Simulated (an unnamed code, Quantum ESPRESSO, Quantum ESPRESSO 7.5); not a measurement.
**Ca(111), 4 layers, one monolayer of Cl on fcc sites: capacitance across a vacuum gap**

Aim: potential against charge for Ca(111), 4 layers, one monolayer of Cl on fcc sites facing a metal electrode, and the capacitance that follows.

Program: Quantum ESPRESSO 7.5. Level of theory: plane-wave DFT, PBE, GBRV ultrasoft pseudopotentials (geometry by the unnamed code with PAW datasets; geometry under PBE). Results are calculated unless marked as measured.

## 1. Set-up

The cell holds 5 atoms: 4 Ca and 1 Cl. Its edges and angles: a = 3.946 Å, b = 3.946 Å, c = 27.665 Å, α = 90.0°, β = 90.0°, γ = 60.0°. It derives from Ca. Vacuum lies along c.

This run has no spin polarisation although its electron count is odd. A spin-polarised state was not tried and may lie lower.

## 2. Relaxation with the unnamed code

The geometry comes first, from a plane-wave PAW code, so that the later runs on this slab share one structure.

File input.yaml:

```yaml
crystal:
  lattice:
    - [3.945655839, 0.0, 0.0]
    - [1.9728279195, 3.4170381912, 0.0]
    - [0.0, 0.0, 27.6648435062]
  atoms:
    - { symbol: Ca, position: [0.0, 0.0, 0.2819462904] }
    - { symbol: Ca, position: [0.3333333333, 0.3333333333, 0.3983978619] }
    - { symbol: Ca, position: [0.6666666667, 0.6666666667, 0.5148494334] }
    - { symbol: Ca, position: [0.0, 0.0, 0.6313010049] }
    - { symbol: Cl, position: [0.3333333333, 0.3333333333, 0.6888984385] }
kpoints:
  mp_grid: { grid: [6, 6, 1] }
hamiltonian:
  xc: pbe
scf:
  occupations: { method: fermi_dirac, width: 0.1 }
  convergence: { dr2_threshold: 1.0e-08 }
efield:
  axis: 3
  dipole_correction: true
  ramp_position: 0.97
  ramp_width: 0.04
relax:
  f_tol: 0.01
  constraints: [{ sites: [0, 1] }]
output:
  write_potential: true
  write_density: true
  volumetric_format: npy
```

Command:

```sh
$ dft run input.yaml --threads 2 --pin off --max-ram 4096MiB --backend cpu --events-out ev --progress --plain --runs-dir out
```

Numbers of over 12 decimals in the logs are rounded to 6 here.

Output:

```text
Engine: dft, aarch64-unknown-linux-gnu
Pseudopotentials: kind: paw
Pseudopotential: Ca, paw, valence charge 10, recommended cutoff 420 eV (normal), Ca.paw
Pseudopotential: Cl, paw, valence charge 7, recommended cutoff 420 eV (normal), Cl.paw
Functional definition: PBE
  parameter kappa = 0.804
  parameter beta = 0.066725
  exchange = pbe_x(kappa = kappa, mu = beta*pi^2/3)
  correlation = pbe_c(beta = beta)
Crystal: 5 atoms, lattice volume = 372.990 Å³
Basis set: ecut = 420 eV, 7365 PW (Γ), exchange–correlation on 54×54×384 points (8 copies of the dense FFT grid, shifted against one another)
Bands: 29, of which v1, the nominal top of the filled ones, is band 24 counted from 1 (23 counted from 0)
Symmetry: 6 space group operations
Space group: P3m1 (ITA 156), of the structure as read, at distance tolerance 7.2e-5 Å
k-points: 7 of 36 (time reversal used)
Non-local potential: Ca, projectors of the file, l = 0: 3, l = 1: 2, l = 2: 2
Non-local potential: Cl, projectors of the file, l = 0: 2, l = 1: 2, l = 2: 2
PAW form: soft (Blöchl's): semilocal exchange-correlation on the pseudo side does not see the compensation charge
PAW one-centre angular grid: Ca, 110 points (default); XC on 64 Gauss nodes
PAW one-centre angular grid: Cl, 110 points (default); XC on 64 Gauss nodes
Initial density: superposition of atomic densities (neutral atoms: chi_scale 0, normalization atom), corrected by the library's trained network
Initial wavefunctions: pseudopotential atomic-orbital guess
Functional: x = pbe(κ = 0.804, μ = 0.219515), c = pbe(β = 0.066725)
SCF iter   1: F=—  HF=-8349.946018 eV  |F-HF|=—  |Δ(HF+E_count)|=         —  Δρ=2.54e-3  dr2=8.31e-1  ethr=1.77e-3  p=-0.064 e·Å  D=-3.10e-2 V/Å  ΔV_dip=0.86 eV  dr2_dipole=1.65e-1  V_vac-E_F(+/−)=3.79/2.93 eV  ⟨swp⟩=12.9  Hψ=1263  notcnv=0
efield: sawtooth ramp at fractional position 0.9700 (set: `efield.ramp_position`, or a place that a band, a saddle search or an elastic batch's reference lends), width 0.0400; the density the first Hamiltonian is built on has a dipole p = -0.064 e·Å; the dipole correction subtracts the counter field D = -3.10e-2 V/Å, which shifts the + side's vacuum level by +0.86 eV against the − side's; the planar-averaged density in the ramp window peaks in size at 5.0e-6 e/Å³
preconditioner: auto → LDOS  [metal: Δε(μ)=0.024 eV  Ē_g=3.878 eV  σ=0.100 eV  W_gap=0.06  n_scr=46 (ndim 8)  ℏωp=6.9 eV  f_vac=0.451  D(μ)=5.25/eV (n_scr^D=14)  β→1.0]
SCF iter   2: F=—  HF=-8349.909940 eV  |F-HF|=—  |Δ(HF+E_count)|=   3.61e-2  Δρ=1.21e-3  dr2=3.06e-2  ethr=1.77e-3  p=-0.113 e·Å  D=-5.47e-2 V/Å  ΔV_dip=1.51 eV  dr2_dipole=4.36e-3  V_vac-E_F(+/−)=4.55/3.04 eV  ⟨swp⟩=2.4  Hψ=335  notcnv=0
SCF iter   3: F=—  HF=-8349.910129 eV  |F-HF|=—  |Δ(HF+E_count)|=   1.89e-4  Δρ=1.24e-3  dr2=1.52e-2  ethr=6.51e-5  p=-0.094 e·Å  D=-4.58e-2 V/Å  ΔV_dip=1.27 eV  dr2_dipole=1.03e-6  V_vac-E_F(+/−)=4.26/3.00 eV  ⟨swp⟩=2.4  Hψ=360  notcnv=0
SCF iter   4: F=—  HF=-8349.906607 eV  |F-HF|=—  |Δ(HF+E_count)|=   3.52e-3  Δρ=2.31e-4  dr2=6.01e-4  ethr=3.24e-5  p=-0.108 e·Å  D=-5.22e-2 V/Å  ΔV_dip=1.44 eV  dr2_dipole=5.13e-6  V_vac-E_F(+/−)=4.45/3.01 eV  ⟨swp⟩=2.0  Hψ=239  notcnv=0
SCF iter   5: F=—  HF=-8349.906605 eV  |F-HF|=—  |Δ(HF+E_count)|=   1.80e-6  Δρ=1.16e-4  dr2=9.20e-5  ethr=1.28e-6  p=-0.106 e·Å  D=-5.13e-2 V/Å  ΔV_dip=1.42 eV  dr2_dipole=3.88e-6  V_vac-E_F(+/−)=4.43/3.01 eV  ⟨swp⟩=2.1  Hψ=290  notcnv=0
SCF iter   6: F=—  HF=-8349.906571 eV  |F-HF|=—  |Δ(HF+E_count)|=   3.41e-5  Δρ=2.87e-5  dr2=7.20e-6  ethr=1.96e-7  p=-0.106 e·Å  D=-5.17e-2 V/Å  ΔV_dip=1.43 eV  dr2_dipole=3.95e-10  V_vac-E_F(+/−)=4.43/3.00 eV  ⟨swp⟩=2.0  Hψ=349  notcnv=0
SCF iter   7: F=—  HF=-8349.906756 eV  |F-HF|=—  |Δ(HF+E_count)|=   1.84e-4  Δρ=6.47e-6  dr2=4.31e-7  ethr=1.53e-8  p=-0.107 e·Å  D=-5.17e-2 V/Å  ΔV_dip=1.43 eV  dr2_dipole=3.02e-9  V_vac-E_F(+/−)=4.44/3.00 eV  ⟨swp⟩=2.0  Hψ=312  notcnv=0
SCF iter   8: F=—  HF=-8349.906756 eV  |F-HF|=—  |Δ(HF+E_count)|=   1.90e-7  Δρ=2.78e-6  dr2=6.24e-8  ethr=9.17e-10  p=-0.107 e·Å  D=-5.17e-2 V/Å  ΔV_dip=1.43 eV  dr2_dipole=1.48e-9  V_vac-E_F(+/−)=4.43/3.00 eV  ⟨swp⟩=2.3  Hψ=276  notcnv=0
SCF iter   9: F=-8349.906756 eV  HF=-8349.906756 eV  |F-HF|=2.18e-9  |Δ(HF+E_count)|=   6.92e-9  Δρ=8.05e-7  dr2=5.07e-9  ethr=2.13e-11  p=-0.107 e·Å  D=-5.18e-2 V/Å  ΔV_dip=1.43 eV  dr2_dipole=1.56e-10  V_vac-E_F(+/−)=4.43/3.00 eV  ⟨swp⟩=9.6  Hψ=1417  notcnv=0
SCF 1 converged in 9 iterations: F = -8349.906756 eV  dr2 = 5.07e-9
  greatest PAW one-centre occupation: 0.996 electrons in one spin orbital (limit 2), on the Ca atom at site 0 (counted from 0), in its partial waves of l = 0
relax step   1: F+E_penalty+E_count = -8349.90675573 eV  Δ(F+E_penalty+E_count) = +0.000e0 eV  max|allowed force component| = 4.105e-1 eV/Å  Δτ_max = 0.0000 Å  (9 SCF iters, accepted)
Initial density: handed on by an earlier stage of this run
Initial wavefunctions: those handed on with the density
iter 1 solved again at ethr=5.34e-4 eV; its pass at ethr=3.10e-3 eV (dr2=2.51e-1 eV) is discarded
SCF iter   1: F=—  HF=-8349.930281 eV  |F-HF|=—  |Δ(HF+E_count)|=         —  Δρ=1.21e-3  dr2=1.41e-1  ethr=5.34e-4  p=-0.107 e·Å  D=-5.18e-2 V/Å  ΔV_dip=1.43 eV  dr2_dipole=1.02e-1  V_vac-E_F(+/−)=4.41/2.98 eV  ⟨swp⟩=1.0  Hψ=725  notcnv=0
efield: sawtooth ramp at fractional position 0.9700 (set: `efield.ramp_position`, or a place that a band, a saddle search or an elastic batch's reference lends), width 0.0400; the density the first Hamiltonian is built on has a dipole p = -0.107 e·Å; the dipole correction subtracts the counter field D = -5.18e-2 V/Å, which shifts the + side's vacuum level by +1.43 eV against the − side's; the planar-averaged density in the ramp window peaks in size at 1.5e-6 e/Å³
eigensolver tolerance schedule: the retry pair's looser diagonalisation over-reported the residual by 0.78 of it (diagonalisation noise at 0.19 of the residual, at the tolerance the schedule requests for it); recorded, not acted on — ethr = c·dr2/N_el stays at c = 1.0e-1
preconditioner: auto → LDOS  [metal: Δε(μ)=0.121 eV  Ē_g=3.801 eV  σ=0.100 eV  W_gap=0.28  n_scr=46 (ndim 8)  ℏωp=6.9 eV  f_vac=0.452  D(μ)=5.50/eV (n_scr^D=14)  β→1.0]
SCF iter   2: F=—  HF=-8349.924513 eV  |F-HF|=—  |Δ(HF+E_count)|=   5.77e-3  Δρ=1.38e-3  dr2=2.04e-2  ethr=3.00e-4  p=-0.049 e·Å  D=-2.36e-2 V/Å  ΔV_dip=0.65 eV  dr2_dipole=1.48e-3  V_vac-E_F(+/−)=3.66/3.01 eV  ⟨swp⟩=2.4  Hψ=252  notcnv=0
SCF iter   3: F=—  HF=-8349.918817 eV  |F-HF|=—  |Δ(HF+E_count)|=   5.70e-3  Δρ=4.00e-4  dr2=1.14e-3  ethr=4.33e-5  p=-0.070 e·Å  D=-3.39e-2 V/Å  ΔV_dip=0.94 eV  dr2_dipole=2.05e-5  V_vac-E_F(+/−)=3.94/3.00 eV  ⟨swp⟩=2.0  Hψ=291  notcnv=0
SCF iter   4: F=—  HF=-8349.918658 eV  |F-HF|=—  |Δ(HF+E_count)|=   1.59e-4  Δρ=1.16e-4  dr2=2.07e-4  ethr=2.43e-6  p=-0.067 e·Å  D=-3.26e-2 V/Å  ΔV_dip=0.90 eV  dr2_dipole=7.71e-5  V_vac-E_F(+/−)=3.91/3.00 eV  ⟨swp⟩=2.0  Hψ=253  notcnv=0
SCF iter   5: F=—  HF=-8349.918664 eV  |F-HF|=—  |Δ(HF+E_count)|=   5.65e-6  Δρ=5.73e-5  dr2=3.84e-5  ethr=4.40e-7  p=-0.068 e·Å  D=-3.29e-2 V/Å  ΔV_dip=0.91 eV  dr2_dipole=9.20e-6  V_vac-E_F(+/−)=3.91/3.00 eV  ⟨swp⟩=2.0  Hψ=228  notcnv=0
SCF iter   6: F=—  HF=-8349.918657 eV  |F-HF|=—  |Δ(HF+E_count)|=   6.29e-6  Δρ=1.30e-5  dr2=8.39e-7  ethr=8.16e-8  p=-0.068 e·Å  D=-3.29e-2 V/Å  ΔV_dip=0.91 eV  dr2_dipole=4.42e-8  V_vac-E_F(+/−)=3.91/3.00 eV  ⟨swp⟩=2.0  Hψ=239  notcnv=0
SCF iter   7: F=—  HF=-8349.918834 eV  |F-HF|=—  |Δ(HF+E_count)|=   1.76e-4  Δρ=3.66e-6  dr2=7.22e-8  ethr=1.78e-9  p=-0.068 e·Å  D=-3.29e-2 V/Å  ΔV_dip=0.91 eV  dr2_dipole=5.81e-10  V_vac-E_F(+/−)=3.91/3.00 eV  ⟨swp⟩=2.4  Hψ=345  notcnv=0
SCF iter   8: F=—  HF=-8349.918834 eV  |F-HF|=—  |Δ(HF+E_count)|=   7.23e-8  Δρ=1.46e-6  dr2=1.16e-8  ethr=2.13e-11  p=-0.068 e·Å  D=-3.29e-2 V/Å  ΔV_dip=0.91 eV  dr2_dipole=3.76e-10  V_vac-E_F(+/−)=3.91/3.00 eV  ⟨swp⟩=10.1  Hψ=1409  notcnv=0
SCF iter   9: F=-8349.918834 eV  HF=-8349.918834 eV  |F-HF|=9.09e-10  |Δ(HF+E_count)|=   6.92e-9  Δρ=4.53e-7  dr2=1.18e-9  ethr=2.13e-11  p=-0.068 e·Å  D=-3.29e-2 V/Å  ΔV_dip=0.91 eV  dr2_dipole=2.54e-11  V_vac-E_F(+/−)=3.91/3.00 eV  ⟨swp⟩=9.0  Hψ=1207  notcnv=0
SCF 2 converged in 9 iterations: F = -8349.918834 eV  dr2 = 1.18e-9
relax step   2: F+E_penalty+E_count = -8349.91883377 eV  Δ(F+E_penalty+E_count) = -1.208e-2 eV  max|allowed force component| = 1.617e-1 eV/Å  Δτ_max = 0.0628 Å  (9 SCF iters, accepted)
SCF iter   1: F=—  HF=-8349.922597 eV  |F-HF|=—  |Δ(HF+E_count)|=         —  Δρ=4.92e-4  dr2=4.79e-3  ethr=6.00e-4  p=-0.068 e·Å  D=-3.29e-2 V/Å  ΔV_dip=0.91 eV  dr2_dipole=1.93e-3  V_vac-E_F(+/−)=3.92/3.01 eV  ⟨swp⟩=2.9  Hψ=347  notcnv=0
efield: sawtooth ramp at fractional position 0.9700 (set: `efield.ramp_position`, or a place that a band, a saddle search or an elastic batch's reference lends), width 0.0400; the density the first Hamiltonian is built on has a dipole p = -0.068 e·Å; the dipole correction subtracts the counter field D = -3.29e-2 V/Å, which shifts the + side's vacuum level by +0.91 eV against the − side's; the planar-averaged density in the ramp window peaks in size at 1.5e-6 e/Å³
preconditioner: auto → LDOS  [metal: Δε(μ)=0.110 eV  Ē_g=3.921 eV  σ=0.100 eV  W_gap=0.26  n_scr=46 (ndim 8)  ℏωp=6.9 eV  f_vac=0.451  D(μ)=5.41/eV (n_scr^D=14)  β→1.0]
SCF iter   2: F=—  HF=-8349.922492 eV  |F-HF|=—  |Δ(HF+E_count)|=   1.05e-4  Δρ=5.21e-4  dr2=3.31e-3  ethr=1.02e-5  p=-0.087 e·Å  D=-4.20e-2 V/Å  ΔV_dip=1.16 eV  dr2_dipole=2.21e-5  V_vac-E_F(+/−)=4.16/3.00 eV  ⟨swp⟩=2.3  Hψ=342  notcnv=0
SCF iter   3: F=—  HF=-8349.921660 eV  |F-HF|=—  |Δ(HF+E_count)|=   8.32e-4  Δρ=1.18e-4  dr2=9.58e-5  ethr=7.05e-6  p=-0.079 e·Å  D=-3.82e-2 V/Å  ΔV_dip=1.06 eV  dr2_dipole=7.32e-6  V_vac-E_F(+/−)=4.06/3.00 eV  ⟨swp⟩=2.0  Hψ=235  notcnv=0
SCF iter   4: F=—  HF=-8349.921644 eV  |F-HF|=—  |Δ(HF+E_count)|=   1.59e-5  Δρ=2.71e-5  dr2=1.00e-5  ethr=2.04e-7  p=-0.080 e·Å  D=-3.87e-2 V/Å  ΔV_dip=1.07 eV  dr2_dipole=1.33e-6  V_vac-E_F(+/−)=4.07/3.00 eV  ⟨swp⟩=2.0  Hψ=260  notcnv=0
SCF iter   5: F=—  HF=-8349.921646 eV  |F-HF|=—  |Δ(HF+E_count)|=   2.28e-6  Δρ=1.47e-5  dr2=4.11e-6  ethr=2.14e-8  p=-0.080 e·Å  D=-3.87e-2 V/Å  ΔV_dip=1.07 eV  dr2_dipole=8.42e-7  V_vac-E_F(+/−)=4.07/3.00 eV  ⟨swp⟩=2.0  Hψ=241  notcnv=0
SCF iter   6: F=—  HF=-8349.921818 eV  |F-HF|=—  |Δ(HF+E_count)|=   1.72e-4  Δρ=6.03e-6  dr2=2.54e-7  ethr=8.73e-9  p=-0.080 e·Å  D=-3.88e-2 V/Å  ΔV_dip=1.07 eV  dr2_dipole=3.24e-8  V_vac-E_F(+/−)=4.07/3.00 eV  ⟨swp⟩=2.0  Hψ=228  notcnv=0
SCF iter   7: F=-8349.921818 eV  HF=-8349.921818 eV  |F-HF|=4.17e-9  |Δ(HF+E_count)|=   3.45e-8  Δρ=8.53e-7  dr2=3.94e-9  ethr=2.13e-11  p=-0.080 e·Å  D=-3.87e-2 V/Å  ΔV_dip=1.07 eV  dr2_dipole=4.53e-12  V_vac-E_F(+/−)=4.07/3.00 eV  ⟨swp⟩=9.0  Hψ=1508  notcnv=0
SCF 3 converged in 7 iterations: F = -8349.921818 eV  dr2 = 3.94e-9
relax step   3: F+E_penalty+E_count = -8349.92181808 eV  Δ(F+E_penalty+E_count) = -2.984e-3 eV  max|allowed force component| = 8.318e-3 eV/Å  Δτ_max = 0.0345 Å  (7 SCF iters, accepted)
NSCF: frozen V_eff on 7 k-points
the band table was solved once a step of the walk had ended and its energy, with any forces and stress, was formed, with the checks that follow a solve (1114 applications of the Hamiltonian). They found nothing against the state; the energy, forces and stress were not computed again (output.eigenvalues in the input reference)
SCF converged after 7 iterations
Free energy (F): -8349.921818 eV
Harris-Foulkes:  -8349.921818 eV  (|F-HF|=4.17e-9)
Internal energy: -8349.748011 eV  (E = F + TS)
E sigma→0 (E₀):  -8349.834914 eV
Entropy (-TS):   -0.173807 eV (-34.761 meV/atom)
Fermi energy:    0.928257 eV
Dipole field:    D = -0.038738 V/Å  (p = -0.079850 e·Å, saw-weighted, corrected)
Work function:   Φ+ = 4.0728 eV   Φ− = 3.0011 eV
Levels:          The Fermi level and band energies are counted from a zero that moves with the ramp; work functions are not
--- Per-component energies (eV) ---
  E_band       = -923.808415
  E_kinetic    = 1263.588554
  E_local      = -20238.243777  (includes V_loc(G=0)·N_el)
  E_nonlocal   = 282.827167
  E_hartree    = 9411.247329
  E_xc         = -650.995910
  E_vxc        = -799.901484  (∫ρ·V_xc dr)
  E_paw        = -4092.234781  (= ΣΔE_a)
  E_vpaw       = -254.651347  (= ΣTr[D̂ρ^β])
  E_aug_tail   = 0.000066  (compensation charges beyond the density's cutoff)
  E_efield     = 0.001547  (sawtooth field / dipole correction)
  E_vefield    = 0.079331  (∫n·V_field dr)
  E_ewald      = 5674.061795
  E_smearing   = -0.173807  (= −TS)
  E_closure    = 0.000000  (closes the sum)
  Σ components = -8349.921818   (vs F -8349.921818, Δ=0.00e0)
--- Forces (eV/Å), atoms counted from 1 ---
  atom   1  Ca     0.00000000     0.00000000     0.07580130
  atom   2  Ca     0.00000000     0.00000000    -0.07420941
  atom   3  Ca    -0.00000000    -0.00000000    -0.00521592
  atom   4  Ca     0.00000000     0.00000000     0.00831818
  atom   5  Cl     0.00000000     0.00000000    -0.00468334
  max |Σ_I F_I| component: 1.08e-5 eV/Å
--- Band table (eV; the first three rows and the last of 7) ---
  k-point 0: bands = [... 20 lower, -2.8169, -2.1276, -1.1022, 0.1852, 1.2109, 1.9451, 2.6500, 3.0358, ... 1 higher]
  k-point 1: bands = [... 20 lower, -2.4181, -1.7472, -0.7485, 0.4299, 1.3649, 1.9924, 2.4694, 2.6084, ... 1 higher]
  k-point 2: bands = [... 20 lower, -1.3249, -0.7434, 0.1108, 0.9550, 1.5535, 1.5924, 1.7874, 1.9055, ... 1 higher]
  k-point 6: bands = [... 20 lower, 0.7926, 0.8347, 0.8450, 1.0530, 1.1570, 1.3157, 1.6304, 1.6725, ... 1 higher]
--- Relaxed structure (3 steps of the walk, 3 accepted, 0 SCFs on fresh bases) ---
  F+E_penalty+E_count = -8349.92181808 eV   max|allowed force component| = 8.318e-3 eV/Å
  atoms:
    - { symbol: Ca, position: [-1.4802973661453342e-17, -1.480297366145334e-17, 0.281946] }
    - { symbol: Ca, position: [0.333333, 0.333333, 0.398398] }
    - { symbol: Ca, position: [0.666667, 0.666667, 0.514380] }
    - { symbol: Ca, position: [-1.4802973661453358e-17, -1.480297366145331e-17, 0.633459] }
    - { symbol: Cl, position: [0.333333, 0.333333, 0.688472] }
```

The job ended after 8.3 s (2 threads of Arm Neoverse V2, shared host; peak memory 0.51 GiB).

The steps of the relaxation:

```
step  energy less that of the first step (eV)  largest force component (eV/Å)
   1                                   0.0000                          0.4105
   2                                  -0.0121                          0.1617
   3                                  -0.0151                          0.0083
```

The atoms that moved most (Å):

```
atom     dx     dy      dz  length
 Ca4  0.000  0.000   0.060   0.060
 Ca3  0.000  0.000  -0.013   0.013
 Cl5  0.000  0.000  -0.012   0.012
```

The relaxed structure:

```xyz
5
Lattice="3.9457 0.0000 0.0000 1.9728 3.4170 0.0000 0.0000 0.0000 27.6648" Properties=species:S:1:pos:R:3
Ca    0.0000    0.0000    7.8000
Ca    1.9728    1.1390   11.0216
Ca    3.9457    2.2780   14.2302
Ca    0.0000    0.0000   17.5246
Cl    1.9728    1.1390   19.0465
```

The relaxation lowers the energy by 3 meV an atom. Held were the atoms numbered 1 and 2; the forces quoted are those on the free ones.

Numbers from this step:

```
free energy                     : -8349.9218 eV
energy at zero smearing         : -8349.8349 eV
smearing term TS                : 0.1738 eV
Fermi energy                    : 0.9283 eV
symmetry operations             : 6
work function of the upper face : 4.073 eV
work function of the lower face : 3.001 eV
dipole along the normal         : -0.07985 e·Å
```

(Continued in part 2 of 7.)

[Logs are printed without paths, hosts, clocks, repeated set-up lines and the standing remarks that a program may print on its own settings, such as how far it seeks lower states.]

[Hosts, paths, dates, database ids (printed as entryN), source tags and the programs' standing remarks are cut or masked in the printed files.]

[Maps of the electrostatic potential energy from the unnamed code leave out the sawtooth potential of an applied field or a dipole correction, so their vacuum need not be flat; planar profiles and work functions include it.]
